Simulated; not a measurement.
# Sn wire along [100], 37 atoms a period, H-terminated: bands by functional and under strain, part 2 of 3

Wanted: the relaxed geometry and the bands of the Sn wire along [100], 37 atoms a period, H-terminated.

DFT PBE, plane waves, PAW; relaxation of a wire's period; PAW set soft_1 (the session's first sound run).

So far. Step 2 (The relaxed wire): The cell's length comes to 6.662 Å with spin left out.

**3. Bands of the perfect wire**

This step: DFT PBE, plane waves, PAW; bands of a perfect wire; PAW set soft_1.

At the relaxed period the bands are computed along the axis; those that cross an energy going forward count the channels that a perfect wire would open there.

input.yaml reads:

```yaml
crystal:
  lattice:
    - [22.121, 0.0, 0.0]
    - [0.0, 22.121, 0.0]
    - [0.0, 0.0, 6.6620129145]
  atoms:
    - { symbol: Sn, position: [0.203163143, 0.5, 0.0] }
    - { symbol: Sn, position: [0.350911944, 0.350911944, 0.001059084] }
    - { symbol: Sn, position: [0.350911944, 0.649088056, 0.998940916] }
    - { symbol: Sn, position: [0.5, 0.203163143, 0.0] }
    - { symbol: Sn, position: [0.5, 0.5, 0.0] }
    - { symbol: Sn, position: [0.5, 0.796836857, 0.0] }
    - { symbol: Sn, position: [0.649088056, 0.350911944, 0.998940916] }
    - { symbol: Sn, position: [0.649088056, 0.649088056, 0.001059084] }
    - { symbol: Sn, position: [0.796836857, 0.5, 0.0] }
    - { symbol: H, position: [0.231180849, 0.231180849, 0.103375435] }
    - { symbol: H, position: [0.768819151, 0.768819151, 0.103375435] }
    - { symbol: H, position: [0.156258688, 0.45548537, 0.147119052] }
    - { symbol: H, position: [0.45548537, 0.156258688, 0.147119052] }
    - { symbol: H, position: [0.54451463, 0.843741312, 0.147119052] }
    - { symbol: H, position: [0.843741312, 0.54451463, 0.147119052] }
    - { symbol: Sn, position: [0.276801459, 0.276801459, 0.252990106] }
    - { symbol: Sn, position: [0.27577145, 0.575166382, 0.249340604] }
    - { symbol: Sn, position: [0.425319513, 0.425319513, 0.251146481] }
    - { symbol: Sn, position: [0.424833618, 0.72422855, 0.249340604] }
    - { symbol: Sn, position: [0.575166382, 0.27577145, 0.249340604] }
    - { symbol: Sn, position: [0.574680487, 0.574680487, 0.251146481] }
    - { symbol: Sn, position: [0.72422855, 0.424833618, 0.249340604] }
    - { symbol: Sn, position: [0.723198541, 0.723198541, 0.252990106] }
    - { symbol: H, position: [0.145738471, 0.382892102, 0.398927617] }
    - { symbol: H, position: [0.168773279, 0.705935866, 0.315161687] }
    - { symbol: H, position: [0.294064134, 0.831226721, 0.315161687] }
    - { symbol: H, position: [0.382892102, 0.145738471, 0.398927617] }
    - { symbol: H, position: [0.617107898, 0.854261529, 0.398927617] }
    - { symbol: H, position: [0.705935866, 0.168773279, 0.315161687] }
    - { symbol: H, position: [0.831226721, 0.294064134, 0.315161687] }
    - { symbol: H, position: [0.854261529, 0.617107898, 0.398927617] }
    - { symbol: Sn, position: [0.203150433, 0.34424309, 0.520209824] }
    - { symbol: Sn, position: [0.203150433, 0.65575691, 0.479790176] }
    - { symbol: Sn, position: [0.34424309, 0.203150433, 0.520209824] }
    - { symbol: Sn, position: [0.349893752, 0.5, 0.5] }
    - { symbol: Sn, position: [0.34424309, 0.796849567, 0.479790176] }
    - { symbol: Sn, position: [0.5, 0.349893752, 0.5] }
    - { symbol: Sn, position: [0.5, 0.650106248, 0.5] }
    - { symbol: Sn, position: [0.65575691, 0.203150433, 0.479790176] }
    - { symbol: Sn, position: [0.650106248, 0.5, 0.5] }
    - { symbol: Sn, position: [0.65575691, 0.796849567, 0.520209824] }
    - { symbol: Sn, position: [0.796849567, 0.34424309, 0.479790176] }
    - { symbol: Sn, position: [0.796849567, 0.65575691, 0.520209824] }
    - { symbol: H, position: [0.168773279, 0.294064134, 0.684838313] }
    - { symbol: H, position: [0.145738471, 0.617107898, 0.601072383] }
    - { symbol: H, position: [0.294064134, 0.168773279, 0.684838313] }
    - { symbol: H, position: [0.382892102, 0.854261529, 0.601072383] }
    - { symbol: H, position: [0.617107898, 0.145738471, 0.601072383] }
    - { symbol: H, position: [0.705935866, 0.831226721, 0.684838313] }
    - { symbol: H, position: [0.854261529, 0.382892102, 0.601072383] }
    - { symbol: H, position: [0.831226721, 0.705935866, 0.684838313] }
    - { symbol: Sn, position: [0.27577145, 0.424833618, 0.750659396] }
    - { symbol: Sn, position: [0.276801459, 0.723198541, 0.747009894] }
    - { symbol: Sn, position: [0.424833618, 0.27577145, 0.750659396] }
    - { symbol: Sn, position: [0.425319513, 0.574680487, 0.748853519] }
    - { symbol: Sn, position: [0.574680487, 0.425319513, 0.748853519] }
    - { symbol: Sn, position: [0.575166382, 0.72422855, 0.750659396] }
    - { symbol: Sn, position: [0.723198541, 0.276801459, 0.747009894] }
    - { symbol: Sn, position: [0.72422855, 0.575166382, 0.750659396] }
    - { symbol: H, position: [0.156258688, 0.54451463, 0.852880948] }
    - { symbol: H, position: [0.45548537, 0.843741312, 0.852880948] }
    - { symbol: H, position: [0.54451463, 0.156258688, 0.852880948] }
    - { symbol: H, position: [0.843741312, 0.45548537, 0.852880948] }
    - { symbol: H, position: [0.231180849, 0.768819151, 0.896624565] }
    - { symbol: H, position: [0.768819151, 0.231180849, 0.896624565] }
kpoints:
  mp_grid: { grid: [1, 1, 13] }
  band_path: { path: ["Γ", Z], npoints: 90 }
scf:
  occupations: { method: fermi_dirac, width: 0.05 }
hamiltonian:
  xc: pbe
  pseudopotentials: { kind: paw, paw: { folder: soft_1 } }
output:
  dos: { e_range: [-5, 4] }
  write_potential: true
  write_density: true
  volumetric_format: npy
```

Started as:

```bash
dft run input.yaml --threads 16 --pin off --max-ram 61440MiB --backend cuda --events-out ev --progress --plain --runs-dir out --max-vram 78GiB
```

Numbers of over 12 decimals in the logs are rounded to 6 here.

Log:

```text
[...]
Crystal: 65 atoms, lattice volume = 3259.980 Å³
Basis set: ecut = 420 eV, 63687 PW (Γ)
Bands: 338, of which v1, the nominal top of the filled ones, is band 273 counted from 1 (272 counted from 0)
Symmetry: 8 space group operations
[...]
k-points: 7 of 13
[...]
SCF iter   1: F=—  HF=-223339.157410 eV  |F-HF|=—  |Δ(HF+E_count)|=         —  Δρ=2.94e-2  dr2=3.00e1  ethr=3.10e-3  ⟨swp⟩=6.3  Hψ=10343  notcnv=0  defer=143
[...]
SCF iter   6: F=—  HF=-223331.145433 eV  |F-HF|=—  |Δ(HF+E_count)|=   1.47e-2  Δρ=2.52e-4  dr2=2.64e-3  ethr=4.09e-6  ⟨swp⟩=2.0  Hψ=2627  notcnv=0  defer=355
[...]
SCF iter   9: F=—  HF=-223331.148388 eV  |F-HF|=—  |Δ(HF+E_count)|=   1.92e-3  Δρ=8.33e-6  dr2=4.92e-6  ethr=4.69e-9  ⟨swp⟩=2.9  Hψ=4015  notcnv=0  defer=355
[...]
SCF iter  11: F=-223331.148394 eV  HF=-223331.148394 eV  |F-HF|=3.09e-8  |Δ(HF+E_count)|=   7.38e-7  Δρ=7.85e-7  dr2=4.07e-8  ethr=1.83e-11  ⟨swp⟩=16.0  Hψ=11942  notcnv=0
SCF 1 converged in 11 iterations: F = -223331.148394 eV  dr2 = 4.07e-8
[...]
NSCF: frozen V_eff on 91 k-points
[...]
SCF converged after 11 iterations
[...]
```

Wall time 37 s (1 × NVIDIA GB200 with 16 threads of Arm Neoverse V2, shared host); peak memory 4.1 GiB.

In the SCF lines HF is the Harris–Foulkes energy and dr2 the Hartree energy of the density residual, in eV; the loop may stop once dr2 is under the threshold and the program's other checks hold. Hψ counts applications of the Hamiltonian.

This step gave:

| Item | Value |
| --- | --- |
| band gap on the path through both edges | 1.066 eV |

Electronic bands along the path, in eV, zero at the Fermi level; v1 is the highest filled band, c1 the lowest empty one:

| point | v4 | v3 | v2 | v1 | c1 | c2 | c3 | c4 |
| --- | --- | --- | --- | --- | --- | --- | --- | --- |
| Γ | -0.77 | -0.75 | -0.75 | -0.54 | 0.52 | 1.35 | 1.35 | 1.43 |
| halfway | -1.02 | -0.86 | -0.70 | -0.70 | 0.98 | 1.02 | 1.02 | 1.15 |
| Z | -1.17 | -1.17 | -1.10 | -1.10 | 0.79 | 0.85 | 0.85 | 0.92 |

The gap is 1.07 eV, with spin left out.

The path shows a direct gap of 1.07 eV (valence top at Γ, conduction bottom at Γ).

**4. Levels at the same atoms, cutoff 500 eV, k-mesh 1×1×10**

This step: DFT r2SCAN, plane waves, PAW; bands of a perfect wire at the PBE geometry; PAW set soft_1.

The atoms stay at the PBE geometry and the functional changes. r2SCAN also reads the kinetic-energy density; it often gives larger moments and wider gaps than PBE, at a higher cost. Against the first PBE run of this kind, the cutoff is 500 eV against 420 and the mesh along the wire has 10 points against 13.

input.yaml, as its differences from that of step 3:

```diff
@@ -72,3 +72,3 @@
 kpoints:
-  mp_grid: { grid: [1, 1, 13] }
+  mp_grid: { grid: [1, 1, 10] }
   band_path: { path: ["Γ", Z], npoints: 90 }
@@ -77,8 +77,3 @@
 hamiltonian:
-  xc: pbe
+  xc: r2scan
   pseudopotentials: { kind: paw, paw: { folder: soft_1 } }
-output:
-  dos: { e_range: [-5, 4] }
-  write_potential: true
-  write_density: true
-  volumetric_format: npy
```

Log:

```text
[...]
Crystal: 65 atoms, lattice volume = 3259.980 Å³
Basis set: ecut = 500 eV, 82721 PW (Γ), exchange–correlation on 648×648×200 points (64 copies of the dense FFT grid, shifted against one another)
Bands: 338, of which v1, the nominal top of the filled ones, is band 273 counted from 1 (272 counted from 0)
Symmetry: 8 space group operations
[...]
k-points: 6 of 10
[...]
SCF iter   1: F=—  HF=-223870.345283 eV  |F-HF|=—  |Δ(HF+E_count)|=         —  Δρ=2.82e-2  dr2=2.70e1  dr2_τ=2.14e-1  ethr=3.10e-3  ⟨swp⟩=6.0  Hψ=7770  notcnv=0  defer=158
[...]
SCF iter   6: F=—  HF=-223866.023935 eV  |F-HF|=—  |Δ(HF+E_count)|=   2.70e-2  Δρ=2.27e-4  dr2=1.90e-3  dr2_τ=4.18e-5  ethr=2.93e-6  ⟨swp⟩=2.0  Hψ=2264  notcnv=0  defer=313
[...]
SCF iter   9: F=—  HF=-223866.030494 eV  |F-HF|=—  |Δ(HF+E_count)|=   2.62e-3  Δρ=6.72e-6  dr2=4.99e-6  dr2_τ=6.52e-8  ethr=3.48e-9  ⟨swp⟩=3.0  Hψ=3952  notcnv=0  defer=313
[...]
SCF iter  11: F=-223866.030498 eV  HF=-223866.030498 eV  |F-HF|=5.03e-8  |Δ(HF+E_count)|=   8.07e-7  Δρ=7.01e-7  dr2=3.56e-8  dr2_τ=5.97e-10  ethr=1.83e-11  ⟨swp⟩=16.2  Hψ=10208  notcnv=0
SCF 1 converged in 11 iterations: F = -223866.030498 eV  dr2 = 3.56e-8
[...]
the band table was solved once the SCF had ended and its energy, with any forces and stress, was formed, with the checks that follow a solve (7854 applications of the Hamiltonian). They found nothing against the state; the energy, forces and stress were not computed again (output.eigenvalues in the input reference)
[...]
SCF converged after 11 iterations
[...]
```

Elapsed: 44 s, on 1 × NVIDIA GB200 with 16 threads; peak memory 5.6 GiB; 2.6 min of CPU time.

Numbers from this step:

* band gap on the path through both edges: 1.370 eV

Electronic bands along the path, in eV, zero at the Fermi level; v1 is the highest filled band, c1 the lowest empty one:

| point | v4 | v3 | v2 | v1 | c1 | c2 | c3 | c4 |
| --- | --- | --- | --- | --- | --- | --- | --- | --- |
| Γ | -0.94 | -0.89 | -0.89 | -0.69 | 0.68 | 1.41 | 1.41 | 1.48 |
| halfway | -1.19 | -1.01 | -0.86 | -0.86 | 1.10 | 1.13 | 1.13 | 1.27 |
| Z | -1.35 | -1.35 | -1.28 | -1.28 | 0.89 | 0.96 | 0.96 | 1.03 |

The gap is 1.37 eV, against 1.07 eV under PBE at the relaxed period.

**5. Strain along the wire, period over the relaxed period 1.03**

This step: DFT PBE, plane waves, PAW; relaxation at a fixed period; PAW set soft_1.

The period is set to 1.03 times the relaxed one and the atoms relax within it: strain changes bond lengths and angles, which shifts the bands against each other. Against the first PBE run of this kind, the mesh along the wire has 9 points against 13.

The cell differs from the one that the last finished run ended in (c 6.662 → 6.862 Å).

input.yaml, as its differences from that of step 4:

```diff
@@ -4,3 +4,3 @@
     - [0.0, 22.121, 0.0]
-    - [0.0, 0.0, 6.6620129145]
+    - [0.0, 0.0, 6.8618733019]
   atoms:
@@ -72,3 +72,3 @@
 kpoints:
-  mp_grid: { grid: [1, 1, 10] }
+  mp_grid: { grid: [1, 1, 9] }
   band_path: { path: ["Γ", Z], npoints: 90 }
@@ -77,3 +77,8 @@
 hamiltonian:
-  xc: r2scan
+  xc: pbe
   pseudopotentials: { kind: paw, paw: { folder: soft_1 } }
+relax:
+  max_steps: 40
+  f_tol: 0.02
+output:
+  stress: true
```

Log:

```text
Warning: output.stress: scf.convergence.dr2_threshold = 1e-7 eV (the SCF's general default) is looser than the 6.5e-9 eV advised for a printed stress (1e-10 eV for each atom of the cell: 65). What an SCF threshold leaves in a stress goes as its square root, and in the free energy as the threshold itself, and one threshold admits the most on a small cell: [figures from the program's tests cut] Every solve of this run answers to scf.convergence.dr2_threshold,  [...]
[...]
Crystal: 65 atoms, lattice volume = 3357.780 Å³
Basis set: ecut = 420 eV, 65759 PW (Γ), exchange–correlation on 300×300×96 points (8 copies of the dense FFT grid, shifted against one another)
Bands: 338, of which v1, the nominal top of the filled ones, is band 273 counted from 1 (272 counted from 0)
Symmetry: 8 space group operations
[...]
k-points: 5 of 9
[...]
SCF iter   1: F=—  HF=-223338.806614 eV  |F-HF|=—  |Δ(HF+E_count)|=         —  Δρ=2.86e-2  dr2=2.99e1  ethr=3.10e-3  ⟨swp⟩=6.2  Hψ=6685  notcnv=0  defer=98
[...]
SCF iter   2: F=—  HF=-223332.334985 eV  |F-HF|=—  |Δ(HF+E_count)|=    6.47e0  Δρ=1.15e-2  dr2=7.79e0  ethr=3.10e-3  ⟨swp⟩=3.0  Hψ=2277  notcnv=0  defer=273
[...]
SCF iter   9: F=-223330.896385 eV  HF=-223330.896384 eV  |F-HF|=1.11e-6  |Δ(HF+E_count)|=   3.20e-5  Δρ=8.76e-6  dr2=6.36e-6  ethr=1.83e-9  ⟨swp⟩=5.0  Hψ=5276  notcnv=0
SCF 1 converged in 9 iterations: F = -223330.896385 eV  dr2 = 6.36e-6
[...]
relax step   1: F+E_penalty+E_count = -223330.89638546 eV  Δ(F+E_penalty+E_count) = +0.000e0 eV  max|allowed force component| = 1.865e-1 eV/Å  Δτ_max = 0.0000 Å  (9 SCF iters, dr2 threshold 1.00e-5 eV, accepted)
[...]
iter 1 solved again at ethr=1.13e-4 eV; its pass at ethr=3.10e-3 eV (dr2=6.14e-1 eV) is discarded
[...]
SCF 2 converged in 8 iterations: F = -223330.869826 eV  dr2 = 3.56e-7
[...]
relax step   2: F+E_penalty+E_count = -223330.86982591 eV  Δ(F+E_penalty+E_count) = +2.656e-2 eV  max|allowed force component| = 6.541e-1 eV/Å  Δτ_max = 0.1906 Å  (8 SCF iters, dr2 threshold 2.17e-6 eV, rejected (line search))
[...]
SCF 3 converged in 9 iterations: F = -223331.032916 eV  dr2 = 2.08e-8
[...]
relax step   3: F+E_penalty+E_count = -223331.03291603 eV  Δ(F+E_penalty+E_count) = -1.365e-1 eV  max|allowed force component| = 6.701e-2 eV/Å  Δτ_max = 0.0926 Å  (9 SCF iters, accepted)
[...]
relax step   4: F+E_penalty+E_count = -223331.03920691 eV  Δ(F+E_penalty+E_count) = -6.291e-3 eV  max|allowed force component| = 2.376e-2 eV/Å  Δτ_max = 0.0755 Å  (8 SCF iters, accepted)
[...]
SCF 5 converged in 8 iterations: F = -223331.047091 eV  dr2 = 2.60e-8
[...]
relax step   5: F+E_penalty+E_count = -223331.04709120 eV  Δ(F+E_penalty+E_count) = -7.884e-3 eV  max|allowed force component| = 9.778e-3 eV/Å  Δτ_max = 0.0350 Å  (8 SCF iters, accepted)
[...]
SCF converged after 8 iterations
[...]
- { symbol: Sn, position: [0.647493, 0.647493, 0.000775507] }
    - { symbol: Sn, position: [0.793811, 0.500000, 3.679721155995078e-19] }
    - { symbol: H, position: [0.232542, 0.232542, 0.118594] }
    - { symbol: H, position: [0.767458, 0.767458, 0.118594] }
    - { symbol: H, position: [0.159238, 0.453769, 0.137036] }
    - { symbol: H, position: [0.453769, 0.159238, 0.137036] }
    - { symbol: H, position: [0.546231, 0.840762, 0.137036] }
    - { symbol: H, position: [0.840762, 0.546231, 0.137036] }
    - { symbol: Sn, position: [0.279560, 0.279560, 0.254707] }
    - { symbol: Sn, position: [0.278124, 0.574141, 0.249021] }
    - { symbol: Sn, position: [0.426060, 0.426060, 0.251004] }
    - { symbol: Sn, position: [0.425859, 0.721876, 0.249021] }
    - { symbol: Sn, position: [0.574141, 0.278124, 0.249021] }
    - { symbol: Sn, position: [0.573940, 0.573940, 0.251004] }
    - { symbol: Sn, position: [0.721876, 0.425859, 0.249021] }
    - { symbol: Sn, position: [0.720440, 0.720440, 0.254707] }
    - { symbol: H, position: [0.149180, 0.385804, 0.406285] }
    - { symbol: H, position: [0.171909, 0.705898, 0.326123] }
    - { symbol: H, position: [0.294102, 0.828091, 0.326123] }
    - { symbol: H, position: [0.385804, 0.149180, 0.406285] }
    - { symbol: H, position: [0.614196, 0.850820, 0.406285] }
    - { symbol: H, position: [0.705898, 0.171909, 0.326123] }
    - { symbol: H, position: [0.828091, 0.294102, 0.326123] }
    - { symbol: H, position: [0.850820, 0.614196, 0.406285] }
    - { symbol: Sn, position: [0.206530, 0.346010, 0.520398] }
    - { symbol: Sn, position: [0.206530, 0.653990, 0.479602] }
    - { symbol: Sn, position: [0.346010, 0.206530, 0.520398] }
    - { symbol: Sn, position: [0.351633, 0.500000, 0.5] }
    - { symbol: Sn, position: [0.346010, 0.793470, 0.479602] }
    - { symbol: Sn, position: [0.500000, 0.351633, 0.5] }
    - { symbol: Sn, position: [0.500000, 0.648367, 0.5] }
    - { symbol: Sn, position: [0.653990, 0.206530, 0.479602] }
    - { symbol: Sn, position: [0.648367, 0.500000, 0.5] }
    - { symbol: Sn, position: [0.653990, 0.793470, 0.520398] }
    - { symbol: Sn, position: [0.793470, 0.346010, 0.479602] }
    - { symbol: Sn, position: [0.793470, 0.653990, 0.520398] }
    - { symbol: H, position: [0.171909, 0.294102, 0.673877] }
    - { symbol: H, position: [0.149180, 0.614196, 0.593715] }
    - { symbol: H, position: [0.294102, 0.171909, 0.673877] }
    - { symbol: H, position: [0.385804, 0.850820, 0.593715] }
    - { symbol: H, position: [0.614196, 0.149180, 0.593715] }
    - { symbol: H, position: [0.705898, 0.828091, 0.673877] }
    - { symbol: H, position: [0.850820, 0.385804, 0.593715] }
    - { symbol: H, position: [0.828091, 0.705898, 0.673877] }
    - { symbol: Sn, position: [0.278124, 0.425859, 0.750979] }
    - { symbol: Sn, position: [0.279560, 0.720440, 0.745293] }
    - { symbol: Sn, position: [0.425859, 0.278124, 0.750979] }
    - { symbol: Sn, position: [0.426060, 0.573940, 0.748996] }
    - { symbol: Sn, position: [0.573940, 0.426060, 0.748996] }
    - { symbol: Sn, position: [0.574141, 0.721876, 0.750979] }
    - { symbol: Sn, position: [0.720440, 0.279560, 0.745293] }
    - { symbol: Sn, position: [0.721876, 0.574141, 0.750979] }
    - { symbol: H, position: [0.159238, 0.546231, 0.862964] }
    - { symbol: H, position: [0.453769, 0.840762, 0.862964] }
    - { symbol: H, position: [0.546231, 0.159238, 0.862964] }
    - { symbol: H, position: [0.840762, 0.453769, 0.862964] }
    - { symbol: H, position: [0.232542, 0.767458, 0.881406] }
    - { symbol: H, position: [0.767458, 0.232542, 0.881406] }
```

Wall time 35 s (1 × NVIDIA GB200 with 16 threads); peak memory 2.3 GiB.

Relaxation path:

| step | energy less that of the first step (eV) | largest force component (eV/Å) |
| --- | --- | --- |
| 1 | 0.0000 | 0.1865 |
| 2 | 0.0266 | 0.6541 |
| 3 | -0.1365 | 0.0670 |
| 4 | -0.1428 | 0.0238 |
| 5 | -0.1507 | 0.0098 |

Relaxation step 2 was tried and not accepted.

Forces are held to the 8 operations that the run works with; a distortion that breaks them can't arise in this run.

The atoms that moved most (Å):

| atom | dx | dy | dz | length |
| --- | --- | --- | --- | --- |
| H11 | -0.030 | -0.030 | 0.104 | 0.113 |
| H64 | 0.030 | -0.030 | -0.104 | 0.113 |
| H65 | -0.030 | 0.030 | -0.104 | 0.113 |
| H10 | 0.030 | 0.030 | 0.104 | 0.113 |
| H31 | -0.076 | -0.064 | 0.050 | 0.112 |
| H28 | -0.064 | -0.076 | 0.050 | 0.112 |
| H50 | -0.076 | 0.064 | -0.050 | 0.112 |
| H47 | 0.064 | -0.076 | -0.050 | 0.112 |

This step gave:

- band gap on the path through both edges: 1.104 eV

Electronic bands along the path, in eV, zero at the Fermi level; v1 is the highest filled band, c1 the lowest empty one:

| point | v4 | v3 | v2 | v1 | c1 | c2 | c3 | c4 |
| --- | --- | --- | --- | --- | --- | --- | --- | --- |
| Γ | -0.69 | -0.66 | -0.66 | -0.59 | 0.51 | 1.34 | 1.34 | 1.41 |
| halfway | -0.93 | -0.91 | -0.64 | -0.64 | 0.99 | 1.02 | 1.02 | 1.13 |
| Z | -1.14 | -1.14 | -1.05 | -1.03 | 0.78 | 0.85 | 0.85 | 0.91 |

The gap is 1.10 eV, against 1.07 eV under PBE at the relaxed period.

(Part 2 of 3 ends here.)

[Logs are printed without paths, hosts, clocks, repeated set-up lines and the standing remarks that a program may print on its own settings, such as how far it seeks lower states.]

[Hosts, paths, dates, database ids (printed as entryN), source tags and the programs' standing remarks are cut or masked in the printed files.]
